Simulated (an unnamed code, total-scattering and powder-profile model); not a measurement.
# The PDF of LiZnF3

Space group Pm-3m (no. 221), a = 3.9640 Å.

| site | atom | x | y | z |
| --- | --- | --- | --- | --- |
| 1a | Zn | 0 | 0 | 0 |
| 3d | F | 1/2 | 0 | 0 |
| 1b | Li | 1/2 | 1/2 | 1/2 |

A made-up structure: cell and coordinates come from a r2SCAN relaxation of a made-up starting structure.

G(r) = 4πr[ρ(r) − ρ₀] is calculated in real space: each pair gives a Gaussian of variance (Ui + Uj)(1 − δ₂/r² + Qbroad²r²) and weight bi bj/⟨b⟩², damped by exp(−(Qdamp r)²/2) and cut at Qmax. Settings: neutron weights, Uiso Zn 0.0064, F 0.0095, Li 0.01 Å², Qmax 35 Å⁻¹, Qdamp 0.01 Å⁻¹, Qbroad 0.02 Å⁻¹, δ₂ 2 Å², r up to 15.0 Å.

Q: Where are the maxima of G(r), and which pairs make the first ones?

| maximum (Å) | G (Å⁻²) | heaviest pairs near it |
| --- | --- | --- |
| 1.98 | 8.2 | Zn–F 1.982 Å, 6 per Zn on average |
| 2.80 | 4.3 | F–F 2.803 Å, 8 per F on average; F–Li 2.803 Å, 4 per F on average (negative weight) |
| 3.96 | 3.5 | F–F 3.964 Å, 6 per F on average; Zn–Zn 3.964 Å, 6 per Zn on average |

Weights bi bj/⟨b⟩² an atom pair: Zn–Zn 1.87, Zn–F 1.87, Zn–Li -0.63, F–F 1.86, F–Li -0.62, Li–Li 0.21.

Pairs of Li with the other elements have negative weight and lower G where they fall.

Maxima of clear prominence from the shortest distance on, r in Å (G in Å⁻²): 1.98 (8.2), 2.80 (4.3), 3.96 (3.5), 4.43 (9.0), 4.85 (2.5), 5.62 (4.9), 5.94 (6.8), 7.36 (3.0), 8.18 (7.7), 9.00 (8.5), 9.79 (4.9), 10.70 (7.9), 11.39 (3.0), 11.98 (2.6), 12.67 (12.0), 13.27 (6.4), 13.91 (1.7), 14.45 (7.2), 14.86 (6.1).

Run time: 11 s on 4 threads of AMD EPYC 7R13 (Zen 3), shared host (unnamed code, cell relaxation, r2SCAN, LiZnF3, 5 atoms, k-mesh 7×7×7, cutoff 500 eV).

[A formula made up here can match a known compound.]
